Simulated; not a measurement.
# Br on Ni(100): change of the work function, part 2 of 5

Aim: the work function of Ni(100) at several coverages of Br (hollow site), and the dipole that each adsorbate carries.

Plane-wave DFT, RPBE, built-in PAW (the session's first sound run).

So far, work function, upper face (eV): step 2 (the clean slab) 4.71.

### Step 3. Adsorbate added, k-mesh 6×6×1, coverage 0.25 ML

System of this step: Br/Ni(100). The cell holds 17 atoms: 16 Ni and 1 Br. Its edges and angles: a = 4.978 Å, b = 4.978 Å, c = 25.173 Å, α = 90.0°, β = 90.0°, γ = 90.0°. Vacuum lies along c.

The clean slab as it ended is repeated in the plane and the adsorbate is set on one face; the cell's size fixes the coverage, and the k-mesh shrinks with it to keep the sampling density about even. Adsorbate and upper layers relax, since the dipole depends on the height.

File input.yaml:

```yaml
crystal:
  lattice:
    - [4.9780317396, 0.0, 0.0]
    - [0.0, 4.9780317396, 0.0]
    - [0.0, 0.0, 25.173242488]
  atoms:
    - { symbol: Ni, position: [0.25, 0.25, 0.3575224767], spin: 0.78 }
    - { symbol: Ni, position: [0.0, 0.0, 0.4274379832], spin: 0.71 }
    - { symbol: Ni, position: [0.25, 0.25, 0.4996701687], spin: 0.71 }
    - { symbol: Ni, position: [0.0, 0.0, 0.5685186297], spin: 0.77 }
    - { symbol: Ni, position: [0.25, 0.75, 0.3575224767], spin: 0.78 }
    - { symbol: Ni, position: [0.0, 0.5, 0.4274379832], spin: 0.71 }
    - { symbol: Ni, position: [0.25, 0.75, 0.4996701687], spin: 0.71 }
    - { symbol: Ni, position: [0.0, 0.5, 0.5685186297], spin: 0.77 }
    - { symbol: Ni, position: [0.75, 0.25, 0.3575224767], spin: 0.78 }
    - { symbol: Ni, position: [0.5, 0.0, 0.4274379832], spin: 0.71 }
    - { symbol: Ni, position: [0.75, 0.25, 0.4996701687], spin: 0.71 }
    - { symbol: Ni, position: [0.5, 0.0, 0.5685186297], spin: 0.77 }
    - { symbol: Ni, position: [0.75, 0.75, 0.3575224767], spin: 0.78 }
    - { symbol: Ni, position: [0.5, 0.5, 0.4274379832], spin: 0.71 }
    - { symbol: Ni, position: [0.75, 0.75, 0.4996701687], spin: 0.71 }
    - { symbol: Ni, position: [0.5, 0.5, 0.5685186297], spin: 0.77 }
    - { symbol: Br, position: [0.25, 0.25, 0.6424775233] }
magnetization:
  spin_polarized: true
kpoints:
  mp_grid: { grid: [6, 6, 1] }
hamiltonian:
  xc: rpbe
scf:
  occupations: { method: fermi_dirac, width: 0.1 }
  convergence: { dr2_threshold: 1.0e-08 }
efield:
  axis: 3
  dipole_correction: true
  ramp_position: 0.97
  ramp_width: 0.06
relax:
  f_tol: 0.02
  max_steps: 60
  constraints: [{ sites: [0, 1, 4, 5, 8, 9, 12, 13] }]
output:
  bader: true
  dos: { projected: true, e_range: [-8, 4] }
  write_potential: true
  write_density: true
  volumetric_format: npy
  elf: true
```

Launch:

```sh
$ dft run input.yaml --threads 4 --pin off --max-ram 12288MiB --backend cpu --events-out ev --progress --plain --runs-dir out
```

Numbers of over 12 decimals in the logs are rounded to 6 here.

Output:

```text
[...]
Crystal: 17 atoms, lattice volume = 623.813 Å³
Basis set: ecut = 420 eV, 12233 PW (Γ), exchange–correlation on 72×72×360 points (8 copies of the dense FFT grid, shifted against one another)
Bands: 185, of which v1, the nominal top of the filled ones, is band 148 counted from 1 (147 counted from 0)
Symmetry: 8 space group operations
k-points: 10 of 36
[...]
Starting moments: Σ|m| = 11.88 μB on 16 of 17 sites
[...]
SCF iter   1: F=—  HF=-96284.841244 eV  |F-HF|=—  |Δ(HF+E_count)|=         —  Δρ=1.87e-2 (↑1.50e-2 ↓1.87e-2)  dr2=2.21e1  dr2_m=8.06e-1  M=12.317 μB ∫|m|=12.891 μB  β_m=1.00  ethr=3.10e-3  p=-0.000 e·Å  D=-2.27e-6 V/Å  ΔV_dip=0.00 eV  dr2_dipole=9.71e-1  V_vac-E_F(+/−)=6.92/6.92 eV  ⟨swp⟩=11.6  Hψ=20185  notcnv=0  defer=215
[...]
SCF iter  17: F=-96301.401545 eV  HF=-96301.401545 eV  |F-HF|=1.79e-9  |Δ(HF+E_count)|=   7.25e-9  Δρ=4.36e-7 (↑1.38e-7 ↓4.36e-7)  dr2=3.51e-9  dr2_m=1.74e-10  M=11.034 μB ∫|m|=12.720 μB  ethr=2.49e-12  p=0.029 e·Å  D=8.30e-3 V/Å  ΔV_dip=-0.21 eV  dr2_dipole=7.71e-10  V_vac-E_F(+/−)=4.52/4.73 eV  ⟨swp⟩=17.1  Hψ=31891  notcnv=0
SCF 1 converged in 17 iterations: F = -96301.401545 eV  dr2 = 3.51e-9
[...]
relax step   1: F+E_penalty+E_count = -96301.40154545 eV  Δ(F+E_penalty+E_count) = +0.000e0 eV  max|allowed force component| = 4.170e-1 eV/Å  Δτ_max = 0.0000 Å  (17 SCF iters, accepted)
[...]
SCF iter  13: F=-96301.418665 eV  HF=-96301.418665 eV  |F-HF|=7.61e-9  |Δ(HF+E_count)|=   4.55e-9  Δρ=8.33e-7 (↑1.55e-7 ↓8.33e-7)  dr2=9.96e-9  dr2_m=7.50e-10  M=11.020 μB ∫|m|=12.708 μB  ethr=1.00e-12  p=0.033 e·Å  D=9.49e-3 V/Å  ΔV_dip=-0.24 eV  dr2_dipole=1.36e-9  V_vac-E_F(+/−)=4.49/4.73 eV  ⟨swp⟩=10.6  Hψ=24586  notcnv=0
SCF 2 converged in 13 iterations: F = -96301.418665 eV  dr2 = 9.96e-9
relax step   2: F+E_penalty+E_count = -96301.41866504 eV  Δ(F+E_penalty+E_count) = -1.712e-2 eV  max|allowed force component| = 2.837e-1 eV/Å  Δτ_max = 0.0131 Å  (13 SCF iters, accepted)
SCF iter   1: F=—  HF=-96301.438669 eV  |F-HF|=—  |Δ(HF+E_count)|=         —  Δρ=1.22e-3 (↑9.24e-4 ↓1.22e-3)  dr2=2.57e-2  dr2_m=2.18e-3  M=10.991 μB ∫|m|=12.682 μB  β_m=1.00  ethr=8.47e-5  p=0.033 e·Å  D=9.49e-3 V/Å  ΔV_dip=-0.24 eV  dr2_dipole=2.29e-4  V_vac-E_F(+/−)=4.49/4.72 eV  ⟨swp⟩=3.4  Hψ=8157  notcnv=0  defer=397
[...]
SCF iter  13: F=-96301.433397 eV  HF=-96301.433397 eV  |F-HF|=3.36e-9  |Δ(HF+E_count)|=   2.82e-9  Δρ=5.87e-7 (↑3.44e-7 ↓5.87e-7)  dr2=4.21e-9  dr2_m=4.68e-10  M=10.993 μB ∫|m|=12.682 μB  ethr=2.74e-12  p=0.039 e·Å  D=1.14e-2 V/Å  ΔV_dip=-0.29 eV  dr2_dipole=5.76e-10  V_vac-E_F(+/−)=4.44/4.73 eV  ⟨swp⟩=11.9  Hψ=27649  notcnv=0
SCF 3 converged in 13 iterations: F = -96301.433397 eV  dr2 = 4.21e-9
relax step   3: F+E_penalty+E_count = -96301.43339662 eV  Δ(F+E_penalty+E_count) = -1.473e-2 eV  max|allowed force component| = 9.822e-3 eV/Å  Δτ_max = 0.0265 Å  (13 SCF iters, accepted)
NSCF: frozen V_eff on 10 k-points
[...]
SCF converged after 13 iterations
Magnetization: 10.9929 μB (152.9965 up, 142.0035 down)
Absolute magnetization: 12.6940 μB (∫|ρ↑−ρ↓|, with the PAW one-centre terms)
[...]
Per-site moments (μB) at R_I (Å): [(0.781838, 1.026719), (0.707509, 1.026719), (0.722280, 1.026746), (0.710440, 1.008845), (0.771528, 1.026719), (0.707509, 1.026719), (0.755041, 1.026746), (0.710440, 1.008845), (0.771528, 1.026719), (0.707509, 1.026719), (0.755041, 1.026746), (0.710440, 1.008845), (0.780431, 1.026719), (0.707509, 1.026719), (0.635337, 1.008845), (0.710440, 1.008845), (0.060177, 1.043617)]
Free energy (F): -96301.433397 eV
[...]
Internal energy: -96300.485818 eV  (E = F + TS)
E sigma→0 (E₀):  -96300.959607 eV
Entropy (-TS):   -0.947578 eV (-55.740 meV/atom)
Fermi energy:    2.308229 eV
Dipole field:    D = 0.011438 V/Å  (p = 0.039433 e·Å, saw-weighted, corrected)
Work function:   Φ+ = 4.4390 eV   Φ− = 4.7270 eV
[...]
--- Forces (eV/Å), atoms counted from 1 ---
  atom   1  Ni     0.00000000     0.00000000     0.11177558
  atom   2  Ni    -0.03468000    -0.03468000    -0.13306757
  atom   3  Ni    -0.00000000     0.00000000    -0.00982243
  atom   4  Ni    -0.00074490    -0.00074490     0.00942893
  atom   5  Ni    -0.00000000     0.00000000     0.13455385
  atom   6  Ni    -0.03468000     0.03468000    -0.13306757
  atom   7  Ni    -0.00000000     0.00000000    -0.00345688
  atom   8  Ni    -0.00074490     0.00074490     0.00942893
  atom   9  Ni     0.00000000     0.00000000     0.13455385
  atom  10  Ni     0.03468000    -0.03468000    -0.13306757
  atom  11  Ni     0.00000000     0.00000000    -0.00345688
  atom  12  Ni     0.00074490    -0.00074490     0.00942893
  atom  13  Ni     0.00000000     0.00000000     0.12928061
  atom  14  Ni     0.03468000     0.03468000    -0.13306757
  atom  15  Ni    -0.00000000     0.00000000    -0.00145074
  atom  16  Ni     0.00074490     0.00074490     0.00942893
  atom  17  Br    -0.00000000     0.00000000     0.00253710
  max |Σ_I F_I| component: 4.05e-5 eV/Å
--- Band table (eV; the first three rows and the last of 20) ---
  k-point 0 ↑: bands = [... 144 lower, 1.6980, 1.6980, 1.7177, 1.8136, 1.8513, 2.0406, 2.0828, 2.5198, ... 33 higher]
  k-point 1 ↑: bands = [... 144 lower, 1.6645, 1.6815, 1.7049, 1.7303, 1.7491, 1.9075, 1.9368, 1.9519, ... 33 higher]
  k-point 2 ↑: bands = [... 144 lower, 1.6119, 1.6325, 1.6555, 1.6625, 1.7010, 1.7295, 1.7547, 1.7993, ... 33 higher]
  k-point 9 ↓: bands = [... 144 lower, 2.1232, 2.2211, 2.2211, 2.4642, 2.5521, 2.5694, 2.5694, 2.5743, ... 33 higher]
--- Relaxed structure (3 steps of the walk, 3 accepted, 0 SCFs on fresh bases) ---
  F+E_penalty+E_count = -96301.43339662 eV   max|allowed force component| = 9.822e-3 eV/Å
  atoms:
    - { symbol: Ni, position: [0.25, 0.25, 0.357522] }
    - { symbol: Ni, position: [0.0, 0.0, 0.4274379832] }
    - { symbol: Ni, position: [0.25, 0.25, 0.498489] }
    - { symbol: Ni, position: [-0.00230426, -0.00230426, 0.569336] }
    - { symbol: Ni, position: [0.25, 0.750000, 0.357522] }
    - { symbol: Ni, position: [0.0, 0.5, 0.4274379832] }
    - { symbol: Ni, position: [0.25, 0.750000, 0.499207] }
    - { symbol: Ni, position: [-0.00230426, 0.502304, 0.569336] }
    - { symbol: Ni, position: [0.750000, 0.25, 0.357522] }
    - { symbol: Ni, position: [0.5, 0.0, 0.4274379832] }
    - { symbol: Ni, position: [0.750000, 0.25, 0.499207] }
    - { symbol: Ni, position: [0.502304, -0.00230426, 0.569336] }
    - { symbol: Ni, position: [0.750000, 0.750000, 0.357522] }
    - { symbol: Ni, position: [0.5, 0.5, 0.4274379832] }
    - { symbol: Ni, position: [0.750000, 0.750000, 0.501215] }
    - { symbol: Ni, position: [0.502304, 0.502304, 0.569336] }
    - { symbol: Br, position: [0.25, 0.25, 0.640905] }
--- Bader charges: 17 sites ---
  site symbol  charge [e]  shift [e]    m [muB]
     0     Ni     -0.0124     0.0000     0.7333
     1     Ni      0.0150     0.0001     0.6632
     2     Ni      0.0187     0.0002     0.6763
     3     Ni      0.0896     0.0006     0.6644
     4     Ni     -0.0168     0.0001     0.7239
     5     Ni      0.0150     0.0001     0.6632
     6     Ni      0.0184     0.0002     0.7119
     7     Ni      0.0896     0.0006     0.6644
     8     Ni     -0.0168     0.0001     0.7239
     9     Ni      0.0150     0.0001     0.6632
    10     Ni      0.0184     0.0002     0.7119
    11     Ni      0.0896     0.0006     0.6644
    12     Ni     -0.0154     0.0001     0.7342
    13     Ni      0.0150     0.0001     0.6632
    14     Ni     -0.0077     0.0002     0.5939
    15     Ni      0.0896     0.0006     0.6644
    16     Br     -0.4048     0.0027     0.0735
  estimated error of the sums over rays = 3.9e-4 e
```

Run time: 7.4 min. Hardware: 4 threads of Arm Neoverse V1, shared host; peak memory 3.7 GiB.

Relaxation path:

```csv
step,energy less that of the first step (eV),largest force component (eV/Å)
1,0.0000,0.4170
2,-0.0171,0.2837
3,-0.0319,0.0098
```

Forces are held to the 8 operations that the run works with; a distortion that breaks them can't arise in this run.

The atoms that moved most (Å):

```
atom      dx      dy      dz  length
Br17   0.000   0.000  -0.040   0.040
Ni15   0.000   0.000   0.039   0.039
 Ni3   0.000   0.000  -0.030   0.030
Ni16   0.011   0.011   0.021   0.026
Ni12   0.011  -0.011   0.021   0.026
 Ni8  -0.011   0.011   0.021   0.026
 Ni4  -0.011  -0.011   0.021   0.026
Ni11   0.000   0.000  -0.012   0.012
```

Final coordinates:

```cif
data_structure
_symmetry_space_group_name_H-M 'P 1'
_symmetry_Int_Tables_number 1
_cell_length_a 4.9780
_cell_length_b 4.9780
_cell_length_c 25.1732
_cell_angle_alpha 90.000
_cell_angle_beta 90.000
_cell_angle_gamma 90.000
_cell_volume 623.81
loop_
_atom_site_label
_atom_site_type_symbol
_atom_site_fract_x
_atom_site_fract_y
_atom_site_fract_z
_atom_site_occupancy
Ni1 Ni 0.25000 0.25000 0.35752 1
Ni2 Ni 0.00000 0.00000 0.42744 1
Ni3 Ni 0.25000 0.25000 0.49849 1
Ni4 Ni 0.99770 0.99770 0.56934 1
Ni5 Ni 0.25000 0.75000 0.35752 1
Ni6 Ni 0.00000 0.50000 0.42744 1
Ni7 Ni 0.25000 0.75000 0.49921 1
Ni8 Ni 0.99770 0.50230 0.56934 1
Ni9 Ni 0.75000 0.25000 0.35752 1
Ni10 Ni 0.50000 0.00000 0.42744 1
Ni11 Ni 0.75000 0.25000 0.49921 1
Ni12 Ni 0.50230 0.99770 0.56934 1
Ni13 Ni 0.75000 0.75000 0.35752 1
Ni14 Ni 0.50000 0.50000 0.42744 1
Ni15 Ni 0.75000 0.75000 0.50122 1
Ni16 Ni 0.50230 0.50230 0.56934 1
Br17 Br 0.25000 0.25000 0.64090 1
```

This step gave:

* energy at zero smearing: -96300.9596 eV
* total moment: 10.99 μB
* work function, upper face: 4.439 eV
* work function, lower face: 4.727 eV
* dipole along the normal: 0.03943 e·Å
* step between the vacuum levels: -0.2880 eV

Running mean over 1.76 Å of the planar mean; the ramp of the sawtooth is left out. Electron's electrostatic potential energy less the Fermi level against z:

| z (Å) | electron's electrostatic potential energy less the Fermi level (eV) |
| --- | --- |
| 3.5 | 4.73 |
| 4.0 | 4.73 |
| 4.5 | 4.73 |
| 5.0 | 4.72 |
| 5.5 | 4.71 |
| 6.0 | 4.68 |
| 6.5 | 4.58 |
| 7.0 | 4.22 |
| 7.5 | 2.77 |
| 8.0 | -1.84 |
| 8.5 | -7.49 |
| 9.0 | -9.94 |
| 9.5 | -10.3 |
| 10.0 | -10.3 |
| 10.5 | -10.4 |
| 11.0 | -10.2 |
| 11.5 | -9.85 |
| 12.0 | -9.94 |
| 12.5 | -10.3 |
| 13.0 | -10.4 |
| 13.5 | -10.4 |
| 14.0 | -10.4 |
| 14.5 | -9.96 |
| 15.0 | -7.46 |
| 15.5 | -3.48 |
| 16.0 | -1.16 |
| 16.5 | -0.0125 |
| 17.0 | 1.81 |
| 17.5 | 3.57 |
| 18.0 | 4.26 |
| 18.5 | 4.40 |
| 19.0 | 4.43 |
| 19.5 | 4.44 |
| 20.0 | 4.44 |
| 20.5 | 4.44 |
| 21.0 | 4.44 |
| 21.5 | 4.44 |
| 22.0 | 4.44 |

The density of states has structure finer than the step of the table below, so its rows give means over 0.25 eV, whole bins alone (the curve runs from -8 to 1.98 eV). Peaks (eV: height): total -2.200: 60.3, -1.650: 59.8, -1.350: 61.0, -1.170: 67.5, -0.930: 67.0, -0.780: 61.1, -0.660: 73.9; up -2.200: 48.2, -2.140: 30.5, -1.650: 45.4, -1.110: 32.8, -0.870: 40.0, -0.780: 36.9, -0.660: 48.1; down -1.470: 35.5, -1.350: 33.3, -1.170: 35.2, -0.960: 37.0, -0.060: 37.0, 0.150: 31.9, 0.270: 36.3.

Table of density of states by energy, zero at the Fermi level; means over each step; values in states/eV a cell:

| energy (eV) | total | up | down |
| --- | --- | --- | --- |
| -7.75 | 1.13 | 0.564 | 0.561 |
| -7.50 | 1.07 | 0.536 | 0.530 |
| -7.25 | 1.13 | 0.568 | 0.565 |
| -7.00 | 1.25 | 0.618 | 0.632 |
| -6.75 | 2.68 | 1.33 | 1.36 |
| -6.50 | 3.18 | 1.61 | 1.56 |
| -6.25 | 2.59 | 1.34 | 1.24 |
| -6.00 | 2.39 | 1.31 | 1.09 |
| -5.75 | 4.18 | 2.24 | 1.94 |
| -5.50 | 5.63 | 3.08 | 2.55 |
| -5.25 | 4.60 | 2.28 | 2.32 |
| -5.00 | 9.51 | 5.50 | 4.01 |
| -4.75 | 9.50 | 4.70 | 4.80 |
| -4.50 | 9.29 | 5.94 | 3.35 |
| -4.25 | 11.4 | 7.41 | 3.94 |
| -4.00 | 14.0 | 8.04 | 5.95 |
| -3.75 | 24.7 | 18.1 | 6.59 |
| -3.50 | 22.9 | 15.7 | 7.19 |
| -3.25 | 26.3 | 12.6 | 13.7 |
| -3.00 | 33.0 | 16.7 | 16.3 |
| -2.75 | 27.0 | 15.8 | 11.2 |
| -2.50 | 31.2 | 17.2 | 14.0 |
| -2.25 | 43.0 | 29.3 | 13.7 |
| -2.00 | 34.5 | 18.0 | 16.4 |
| -1.75 | 39.1 | 23.3 | 15.9 |
| -1.50 | 46.0 | 22.8 | 23.2 |
| -1.25 | 49.6 | 27.2 | 22.4 |
| -1.00 | 52.5 | 28.2 | 24.4 |
| -0.75 | 58.5 | 34.7 | 23.8 |
| -0.50 | 35.3 | 12.2 | 23.1 |
| -0.25 | 28.1 | 3.11 | 25.0 |
| 0.00 | 29.0 | 3.66 | 25.4 |
| 0.25 | 27.8 | 2.29 | 25.5 |
| 0.50 | 8.55 | 2.56 | 5.99 |
| 0.75 | 6.09 | 2.43 | 3.65 |
| 1.00 | 5.80 | 2.93 | 2.87 |
| 1.25 | 6.62 | 3.17 | 3.44 |
| 1.50 | 5.66 | 2.36 | 3.29 |
| 1.75 | 5.60 | 2.70 | 2.90 |

Projected DOS per atom over height of the atomic layer and energy from the Fermi level. Layers: Ni4 Ni4 Ni4 Ni4 Br from below.

Values in states/eV, 22 rows by 5 columns, each cell a mean:
```
0.23 0.29 0.23 0.23 0.12
0.28 0.30 0.27 0.29 0.16
0.32 0.30 0.31 0.33 0.17
1.04 1.00 0.97 0.93 0.27
2.15 1.57 1.64 1.88 0.30
2.82 2.27 2.16 2.77 0.35
4.00 2.87 2.66 3.69 0.29
3.29 2.56 2.61 3.21 0.22
2.67 1.96 2.03 2.49 0.18
2.29 2.46 2.44 2.24 0.21
1.47 1.83 1.92 1.59 0.32
1.20 1.91 2.06 1.30 0.66
0.99 1.85 1.85 0.95 0.81
0.50 1.05 0.93 0.39 0.67
0.31 0.54 0.55 0.29 2.29
0.18 0.25 0.34 0.42 2.89
0.16 0.24 0.24 0.29 1.54
0.07 0.16 0.15 0.15 0.60
0.12 0.19 0.14 0.18 0.47
0.07 0.14 0.14 0.10 0.17
0.02 0.10 0.11 0.04 0.04
0.03 0.10 0.11 0.03 0.03
```
Columns: height of the atomic layer (Å) from 9 to 16.1; rows upwards: energy from the Fermi level (eV) from -7.96 to 1.95.

Projected DOS per atom, spin up over height of the atomic layer and energy from the Fermi level. Layers: Ni4 Ni4 Ni4 Ni4 Br from below.

Ten even steps from '_' (0.01 states/eV) to '@' (2.26 states/eV), each cell a mean:
```
__________
__________
__________
__________
__________
========..
@@##**%%__
##++++##__
%%====**__
********__
========__
::--==--..
--++++::::
..::::....
__....__--
______..##
________--
________..
________..
__________
__________
__________
```
Columns: height of the atomic layer (Å) from 9 to 16.1; rows upwards: energy from the Fermi level (eV) from -7.96 to 1.95.

Projected DOS per atom, spin down over height of the atomic layer and energy from the Fermi level. Layers: Ni4 Ni4 Ni4 Ni4 Br from below.

Ten even steps from '_' (0.01 states/eV) to '@' (1.95 states/eV), each cell a mean:
```
__________
__________
__________
========__
@@####%%__
%%**++%%__
%%++++%%__
##****##__
==++++==__
========__
::--==--__
::++++::..
..::::....
__....__::
________##
________**
________--
________..
________..
__________
__________
__________
```
Columns: height of the atomic layer (Å) from 9 to 16.1; rows upwards: energy from the Fermi level (eV) from -7.96 to 1.95.

Site moment by atom:

```
atom  site moment (μB)
 Ni1             0.782
 Ni2             0.708
 Ni3             0.722
 Ni4             0.710
 Ni5             0.772
 Ni6             0.708
 Ni7             0.755
 Ni8             0.710
 Ni9             0.772
Ni10             0.708
Ni11             0.755
Ni12             0.710
Ni13             0.780
Ni14             0.708
Ni15             0.635
Ni16             0.710
Br17             0.060
```

Spin density in the ca plane at fractional y = 0.250, with atoms of Ni and Br within 0.2 Å of it.

Ten even steps from '0' (0.0 e/Å³) to '9' (2.2 e/Å³), each cell a mean:
```
00000000000000000000000000000000000000000000
00000100000000110000000000000000000000000000
00004810000000571000000000000000000000000000
00004710000000561000000000000000000000000000
00000100000000110000000000000000000000000000
00000000000000000000000000000000000000000000
00000000000000000000000000000000000000000000
00000000000000000000000000000000000000000000
00002310000000330000000000000000000000000000
00005920000001781000000000000000000000000000
00002310000000230000000000000000000000000000
00000000000000000000000000000000000000000000
00000000000000000000000000000000000000000000
```
Columns run along c (16.0 Å, from fractional 0.29 to 0.92 of the cell), rows up along a (5.0 Å). Atoms in or near the plane, at fractional coordinates: Ni at (0.36, 0.25), Ni at (0.50, 0.25), Ni at (0.36, 0.75), Ni at (0.50, 0.75), Br at (0.64, 0.25).

ELF of down spins in the ca plane at fractional y = 0.250, with atoms of Ni and Br within 0.2 Å of it. It is the smooth field of the valence electrons, not physical close to the nuclei.

Ten even steps from '0' (0.00) to '9' (0.90), each cell a mean:
```
12222223332332222333322234431000000000000000
11113322322322332233321100000000000000000000
01135642222223563223321100000000000000000000
01135642222223563223321100000000000000000000
11113322322322332233321111000000000000000000
12222223332332222333322344432100000000000000
12333223333333223332224688864210000000000000
11112222332322222232237989997410000000000000
01124532222222442222248633898520000000000000
01135742222223663222248300798621000000000000
01124532222222442222248623898520000000000000
11112222332322221232237999997410000000000000
12333233333333223332224688864210000000000000
```
Columns run along c (16.0 Å, from fractional 0.29 to 0.92 of the cell), rows up along a (5.0 Å). Atoms in or near the plane, at fractional coordinates: Ni at (0.36, 0.25), Ni at (0.50, 0.25), Ni at (0.36, 0.75), Ni at (0.50, 0.75), Br at (0.64, 0.25).

ELF in the ca plane at fractional y = 0.250, with atoms of Ni and Br within 0.2 Å of it. It is the smooth field of the valence electrons, not physical close to the nuclei.

Ten even steps from '0' (0.00) to '9' (0.89), each cell a mean:
```
11222222322332222332222244432100000000000000
11123322222222332233221101000000000000000000
01135642222223563223221000000000000000000000
01135642222223563223221000000000000000000000
11123322222222332233221111100000000000000000
11222223322332222332222244432100000000000000
12222223322332222332224688874210000000000000
11112222322322222232236999997410000000000000
11124432222222442222248633898520000000000000
01135742222223663222248400798521000000000000
11124432222222442222248623898520000000000000
11112222322322221232236999997410000000000000
12222223322333222332223688874210000000000000
```
Columns run along c (16.0 Å, from fractional 0.29 to 0.92 of the cell), rows up along a (5.0 Å). Atoms in or near the plane, at fractional coordinates: Ni at (0.36, 0.25), Ni at (0.50, 0.25), Ni at (0.36, 0.75), Ni at (0.50, 0.75), Br at (0.64, 0.25).

The relaxation took 3 steps and lowered the energy by 0.032 eV; the largest force on the free atoms ends at 0.0098 eV/Å.

By hand: a sheet of dipoles makes a step −p/(ε₀A) in the electron's potential. With e/ε₀ = 180.95 V·Å, p = 0.03943 e·Å and A = 24.78 Å², that is −180.95 × (0.03943) / 24.78 = -0.288 eV, and the two vacuum levels of the run differ by -0.288 eV.

The covered face has 4.44 eV, -0.27 eV against the clean one; the bare back face has moved by +0.01 eV, a measure of how thin the slab is.

[end of part 2 of 5]

[Logs are printed without paths, hosts, clocks, repeated set-up lines and the standing remarks that a program may print on its own settings, such as how far it seeks lower states.]

[Hosts, paths, dates, database ids (printed as entryN), source tags and the programs' standing remarks are cut or masked in the printed files.]

[Maps of the electrostatic potential energy from the program leave out the sawtooth potential of an applied field or a dipole correction, so their vacuum need not be flat; planar profiles and work functions include it.]

[The density of states shown here was stored with 400 of the rows of the run's finer table, so its peaks can read low, often by over a quarter, or be missed, and its means over a window can be off by a tenth or more.]
